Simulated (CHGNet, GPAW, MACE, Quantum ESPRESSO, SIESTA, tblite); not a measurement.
# SIESTA runs on random wurtzite alloy of AlN and GaN (72 atoms)

Aim: run random wurtzite alloy of AlN and GaN (72 atoms) in SIESTA and see how near its forces come to a plane-wave reference.

Program: SIESTA 5.4.2. Level of theory: the method is named at each step. Results are calculated unless marked as measured.

**1. Set-up**

The cell holds 72 atoms: 27 Ga, 36 N and 9 Al. Its edges and angles: a = 9.509 Å, b = 9.509 Å, c = 10.268 Å, α = 90.0°, β = 90.0°, γ = 120.0°. It derives from AlN (wurtzite), repeated 3×3×2. Wurtzite AlN, 3 x 3 x 2 conventional cells, 27 of 36 Al sites given to Ga at random (x = 0.750), lattice by Vegard's rule (a = 3.17 Å, c = 5.134 Å); not relaxed, displaced by a Gaussian of 0.02 Å. Then every atom was moved at random, 0.05 Å r.m.s. a Cartesian component.

The yardstick, on the same geometry:

```
method                                           : Kohn-Sham DFT, PBE, SSSP efficiency 1.3.0 pseudopotentials, plane waves (Quantum ESPRESSO 7.5); sssp-pbe-1.3.0-efficiency, cutoffs 70/560 Ry, Γ point
r.m.s. force component                           : 1.455 eV/Å
longest force                                    : 5.461 eV/Å
pressure                                         : 8.054 GPa
gap (highest filled to lowest empty level) : 2.236 eV
time                                             : 28 min on 1 thread of Intel Xeon Platinum 8488C (Sapphire Rapids), shared host
CPU time                                         : 28 min
```

**2. PBE, DZP, shift 0.01 Ry, mesh 500 Ry**

Method: Kohn-Sham DFT, PBE, PseudoDojo 0.4.1 norm-conserving pseudopotentials (converted to PSML), numerical atomic orbitals (DZP), diagonalisation.

The .psml files are PseudoDojo norm-conserving potentials that we converted to this format, checked against plane waves on the same files for H, C, O, Si, Ge and Ca alone.

Input file input.fdf:

```
SystemLabel cell
NumberOfAtoms 72
NumberOfSpecies 3
%block ChemicalSpeciesLabel
  1 31 Ga
  2 7 N
  3 13 Al
%endblock ChemicalSpeciesLabel
LatticeConstant 1.0 Ang
%block LatticeVectors
  9.50940 0.00000 0.00000
  -4.75470 8.23538 0.00000
  0.00000 0.00000 10.26840
%endblock LatticeVectors
PAO.BasisSize DZP
PAO.EnergyShift 0.01 Ry
XC.Functional GGA
XC.Authors PBE
MeshCutoff 500 Ry
%block kgrid_Monkhorst_Pack
  1 0 0 0.0
  0 1 0 0.0
  0 0 1 0.0
%endblock kgrid_Monkhorst_Pack
SolutionMethod diagon
OccupationFunction FD
ElectronicTemperature 580 K
SCF.Mixer.Method Pulay
SCF.Mixer.Weight 0.15
SCF.Mixer.History 8
SCF.Mix Hamiltonian
MaxSCFIterations 300
SCF.DM.Tolerance 1e-04
SCF.H.Tolerance 1.0e-3 eV
WriteForces T
Write.HirshfeldPop T
Write.VoronoiPop T
Write.DM F
Write.H F
XML.Write F
AtomicCoordinatesFormat Fractional
%block AtomicCoordinatesAndAtomicSpecies
  0.00387 0.01113 0.99756 1
  0.11339 0.22554 0.06464 2
  0.10446 0.22089 0.25133 3
  0.00671 0.00137 0.29907 2
  0.00715 0.00949 0.50081 1
  0.10153 0.21298 0.55485 2
  0.10896 0.22699 0.74742 3
  0.00138 0.99751 0.80118 2
  0.99192 0.32810 0.00569 1
  0.09541 0.53621 0.05955 2
  0.11303 0.56111 0.24692 1
  0.99613 0.32371 0.30572 2
  0.00869 0.34003 0.49928 1
  0.11815 0.55264 0.55939 2
  0.10269 0.55014 0.74845 3
  0.99935 0.33375 0.80442 2
  0.99329 0.66267 0.99994 1
  0.10723 0.89666 0.05901 2
  0.10539 0.90016 0.25739 3
  0.99295 0.65620 0.31286 2
  0.99297 0.65624 0.50883 1
  0.09817 0.87619 0.57163 2
  0.11150 0.88977 0.75556 1
  0.01198 0.67887 0.81176 2
  0.34292 0.00069 0.99766 3
  0.45171 0.22649 0.05704 2
  0.44586 0.23372 0.24922 3
  0.32525 0.99646 0.31418 2
  0.32700 0.99891 0.50321 1
  0.45260 0.22359 0.56358 2
  0.44796 0.22609 0.74130 1
  0.33142 0.00162 0.81371 2
  0.34495 0.34042 0.01391 1
  0.43901 0.54877 0.06939 2
  0.44384 0.55261 0.25091 3
  0.33782 0.33965 0.30978 2
  0.31776 0.32816 0.50468 1
  0.44418 0.55149 0.55852 2
  0.43345 0.54919 0.75581 1
  0.33697 0.33662 0.80640 2
  0.33016 0.66571 0.99807 1
  0.44319 0.89133 0.07560 2
  0.43494 0.89318 0.25078 1
  0.33721 0.66997 0.31344 2
  0.33407 0.66758 0.50196 3
  0.44778 0.89483 0.56944 2
  0.44900 0.88105 0.74702 1
  0.35208 0.68044 0.81126 2
  0.67432 0.99848 0.00643 1
  0.78572 0.23267 0.05169 2
  0.77479 0.22085 0.25006 1
  0.66148 0.98112 0.30972 2
  0.67702 0.01039 0.49889 1
  0.77845 0.23190 0.55630 2
  0.77378 0.20677 0.75761 1
  0.66645 0.00191 0.81265 2
[... 12 atom lines left out ...]
  0.68055 0.67025 0.50645 1
  0.78058 0.89283 0.55475 2
  0.77060 0.88069 0.74494 1
  0.65835 0.66238 0.81043 2
%endblock AtomicCoordinatesAndAtomicSpecies
```

Started as:

```console
> OMP_NUM_THREADS=1 mpirun -np 2 siesta < input.fdf > output.txt
```

Output:

```text
Version         : 5.4.2
reinit: System Name:
reinit: System Label: cell
initatom: Reading input for the pseudopotentials and atomic orbitals ----------
Species number:   1 Atomic number:   31 Label: Ga
Species number:   2 Atomic number:    7 Label: N
Species number:   3 Atomic number:   13 Label: Al
Ground state valence configuration (from tables):   4s02  4p01  4d00  4f00
Ground state valence configuration (from tables):   2s02  2p03  3d00  4f00
Ground state valence configuration (from tables):   3s02  3p01  3d00  4f00
---- Processing specs for species: Ga
GGA--PBE XC_GGA_X_PBE--XC_GGA_C_PBE pb
Semicore shell(s) with 10 electrons included in the valence for Ga
---- Processing specs for species: N
GGA--PBE XC_GGA_X_PBE--XC_GGA_C_PBE pb
---- Processing specs for species: Al
GGA--PBE XC_GGA_X_PBE--XC_GGA_C_PBE pb
Semicore shell(s): 3d
Fallback to non-perturbative polarization scheme for Ga
Please see the manual if this is not desired in principle
Ga pseudopotential only contains V_ls up to l=2 -- lmxkb reset.
N pseudopotential only contains V_ls up to l=1 -- lmxkb reset.
Al pseudopotential only contains V_ls up to l=2 -- lmxkb reset.
Using PAO.SplitTailNorm
%block ChemicalSpeciesLabel
    1   31 Ga                      # Species index, atomic number, species label
    2    7 N                       # Species index, atomic number, species label
    3   13 Al                      # Species index, atomic number, species label
%endblock ChemicalSpeciesLabel
%block PAO.Basis                 # Define Basis set
Ga                    4                    # Species label, number of l-shells
 n=4   0   2                         # n, l, Nzeta
   5.761      4.135
   1.000      1.000
 n=4   1   2                         # n, l, Nzeta
   7.969      5.866
[...]
n=3   2   1                         # n, l, Nzeta
   3.094
   1.000
 n=4   2   1                         # n, l, Nzeta
   7.969
   1.000
N                     2                    # Species label, number of l-shells
 n=2   0   2                         # n, l, Nzeta
[...]
n=2   1   2 P   1                   # n, l, Nzeta, Polarization, NzetaPol
[...]
Al                    2                    # Species label, number of l-shells
 n=3   0   2                         # n, l, Nzeta
[...]
n=3   1   2 P   1                   # n, l, Nzeta, Polarization, NzetaPol
   7.969      5.883
   1.000      1.000
%endblock PAO.Basis
coor:   Atomic-coordinates input format  =     Fractional
siesta: System type = bulk
initatomlists: Number of atoms, orbitals, and projectors:     72  1071   936
siesta: ******************** Simulation parameters ****************************
Total number of electrons:   558.000000
Total ionic charge:   558.000000
 Kpoints in:            1 . Kpoints trimmed:            1
siesta: k-grid: Number of k-points = 1
siesta: k-points from Monkhorst-Pack grid
siesta: k-cutoff (effective) =     4.755 Ang
siesta: k-point supercell and displacements
siesta: k-grid:     1     0     0      0.000
siesta: k-grid:     0     1     0      0.000
siesta: k-grid:     0     0     1      0.000
                     ====================================
                        Single-point calculation
                     ====================================
outcell: Unit cell vectors (Ang):
        9.509400    0.000000    0.000000
       -4.754700    8.235380    0.000000
        0.000000    0.000000   10.268400
outcell: Cell vector modules (Ang)   :    9.509400    9.509398   10.268400
outcell: Cell angles (23,13,12) (deg):     90.0000     90.0000    120.0000
outcell: Cell volume (Ang**3)        :    804.1546
Gamma-point calculation with interaction between periodic images
Gamma-point calculation with interaction between periodic images
Some features might not work optimally:
Some features might not work optimally:
e.g. DM initialization from atomic data
e.g. DM initialization from atomic data
new_DM -- step:     1
Initializing Density Matrix...
Attempting to read DM from file... Failed...
DM filled with atomic data:
InitMesh: MESH = 120 x 120 x 144 = 2073600
InitMesh: Mesh cutoff (required, used) =   500.000   543.527 Ry
stepf: Fermi-Dirac step function
        iscf     Eharris(eV)        E_KS(eV)     FreeEng(eV)     dDmax    Ef(eV) dHmax(eV)
   scf:    1   -66540.437253   -66824.192932   -66824.192932  1.401310 -5.608813 10.533494
   scf:    2   -66933.186294   -66883.562133   -66883.562133  0.069155 -5.178812  6.048246
   scf:    3   -66927.443595   -66915.715106   -66915.715106  0.107271 -4.578156  1.715239
[...]
scf:   11   -66916.204691   -66916.204688   -66916.204688  0.000112 -4.622187  0.000987
   scf:   12   -66916.204689   -66916.204689   -66916.204689  0.000040 -4.622130  0.000731
SCF Convergence by DM+H criterion
max |DM_out - DM_in|         :     0.0000398511
max |H_out - H_in|      (eV) :     0.0007310394
SCF cycle converged after 12 iterations
Using DM_out to compute the final energy and forces
siesta: E_KS(eV) =           -66916.2047
siesta: E_KS - E_eggbox =    -66916.2047
siesta: Atomic forces (eV/Ang):
     1    0.425897   -0.779283   -0.649930
     2    0.104202    0.522925    0.531847
     3    1.481901    0.118966   -0.646073
[...]
71    0.702689    0.909469    0.342369
    72    0.689508    0.136852   -0.026820
----------------------------------------
   Tot    0.002983   -0.007394   -0.011818
----------------------------------------
   Max    4.248388
   Res    1.513176    sqrt( Sum f_i^2 / 3N )
----------------------------------------
   Max    4.248388    constrained
Stress tensor Voigt[x,y,z,yz,xz,xy] (kbar):     -120.49     -123.39      -80.14        2.06        8.96       20.88
(Free)E + p*V (eV/cell)   -66861.9953
Target enthalpy (eV/cell)   -66916.2047
siesta: Program's energy decomposition (eV):
siesta: Ebs     =     -8696.447608
siesta: Eions   =     78374.862820
siesta: Ena     =      5592.953669
siesta: Ekin    =     53410.041041
siesta: Enl     =    -28948.867912
siesta: DEna    =        83.625761
siesta: DUscf   =        34.894615
siesta: Ex      =    -17643.334717
siesta: Ec      =     -1070.654327
siesta: Exc     =    -18713.989044
siesta: Eharris =    -66916.204689
siesta: Etot    =    -66916.204689
siesta: FreeEng =    -66916.204689
siesta: Final energy (eV):
siesta:  Band Struct. =   -8696.447608
siesta:       Kinetic =   53410.041041
siesta:       Hartree =   20038.345384
siesta:         Exch. =  -17643.334717
siesta:         Corr. =   -1070.654327
siesta:   Exch.-corr. =  -18713.989044
siesta:  Ion-electron =  -88589.853464
siesta:       Ion-ion =  -33060.748605
siesta:         Total =  -66916.204689
siesta:         Fermi =      -4.622130
siesta: Stress tensor (static) (eV/Ang**3):
siesta:    -0.075202    0.013034    0.005589
siesta:     0.013034   -0.077016    0.001287
siesta:     0.005590    0.001287   -0.050016
siesta: Cell volume =        804.154575 Ang**3
siesta: Pressure (static):
siesta:                Solid            Molecule  Units
siesta:           0.00073421          0.00028546  Ry/Bohr**3
siesta:           0.06741165          0.02620940  eV/Ang**3
siesta:         108.00536989         41.99208779  kBar
    Orbital volume contribution        =          51.391515 eV
    (Free)E + p_basis*V_orbitals       =      -66864.813174 eV
    (Free)Eharris+ p_basis*V_orbitals  =      -66864.813174 eV
Hirshfeld Atomic Populations:
Atom #   charge [q] valence [e]  Species
     1     0.353130   12.646870  Ga
     2    -0.335776    5.335776  N
     3     0.250564    2.749436  Al
     4    -0.342907    5.342907  N
     5     0.373046   12.626954  Ga
     6    -0.317701    5.317701  N
     7     0.255880    2.744120  Al
[...]
9     0.356201   12.643799  Ga
[...]
15     0.280084    2.719916  Al
[...]
--------------------
 Total     0.000013
Voronoi Atomic Populations:
Atom #   charge [q] valence [e]  Species
[...]
45     0.364433    2.635567  Al
[...]
59     0.365745    2.634255  Al
[...]
69     0.449287   12.550713  Ga
    70    -0.425908    5.425908  N
    71     0.435380   12.564620  Ga
    72    -0.426770    5.426770  N
--------------------
 Total     0.000013
```

Banners, paths, timers and routine set-up lines are dropped from the logs unmarked, and long logs keep their key lines alone; longer cuts are marked.

Compared with the plane-wave run:

```
r.m.s. force component                           : 1.513 eV/Å
r.m.s. difference of force components            : 72.13 meV/Å
longest difference of force vectors              : 218.1 meV/Å
force difference over r.m.s. force               : 4.958 %
slope of forces against the reference's          : 1.04
correlation of force components                  : 0.9996
gap (highest filled to lowest empty level) : 2.283 eV
gap difference                                   : 0.0463 eV
pressure                                         : 10.8 GPa
pressure difference                              : 2.747 GPa
```

Length of the force difference by element (eV/Å):

| element | atoms | mean | most |
| --- | --- | --- | --- |
| Al | 9 | 0.077 | 0.19 |
| Ga | 27 | 0.11 | 0.21 |
| N | 36 | 0.12 | 0.22 |

Levels nearest the highest filled one (eV from it): -0.90, -0.90, -0.79, -0.72, -0.69, -0.61, -0.49, -0.47, -0.45, -0.10, -0.03, 0.00, 2.28, 4.28, 4.38, 4.46, 4.55, 4.57, 4.62, 4.75, 4.78, 4.83, 4.84, 4.89.

The surroundings of N28, picked at random, nearest first, numbered as they follow in the input and with coordinates relative to it.

| atom | x | y | z | distance (Å) | bonds | Hirshfeld charge (e) | Fx | Fy | Fz (eV/Å) |
| --- | --- | --- | --- | --- | --- | --- | --- | --- | --- |
| N28 | 0.00 | 0.00 | 0.00 | 0.00 | 4 | -0.32 | -1.17 | 1.91 | -0.34 |
| Ga43 | 1.53 | -0.85 | -0.65 | 1.87 | 4 | 0.37 | 1.11 | -0.92 | 2.10 |
| Al19 | -1.63 | -0.79 | -0.58 | 1.91 | 4 | 0.26 | 3.20 | -3.23 | -2.19 |
| Ga29 | 0.00 | 0.02 | 1.94 | 1.94 | 4 | 0.35 | 0.29 | -0.72 | 0.46 |
| Al27 | 0.02 | 1.95 | -0.67 | 2.06 | 4 | 0.28 | 0.29 | -1.74 | 0.03 |
| N4 | -3.05 | 0.04 | -0.16 | 3.06 | 4 | -0.34 | -2.93 | 2.02 | 2.16 |
| N42 | 1.62 | -0.87 | -2.45 | 3.06 | 4 | -0.33 | -0.03 | 0.02 | -3.75 |
| N44 | 1.67 | -2.69 | -0.01 | 3.16 | 4 | -0.33 | 0.12 | -0.91 | 0.40 |
| N30 | 0.13 | 1.87 | 2.56 | 3.17 | 4 | -0.33 | -2.75 | -0.76 | -1.56 |

Forces lie 5.0 % from the reference's.

(Continued in part 2 of 2.)

[Also dropped from logs without a mark: logging warnings of Python, and SIESTA's first energy breakdown and zero terms.]

[Logs are printed without paths, hosts, clocks, repeated set-up lines and the standing remarks that a program may print on its own settings, such as how far it seeks lower states.]

[Hosts, paths, dates, database ids (printed as entryN), source tags and the programs' standing remarks are cut or masked in the printed files.]

[In the cut log the line «Semicore shell(s)» belongs to another species than the heading above it.]
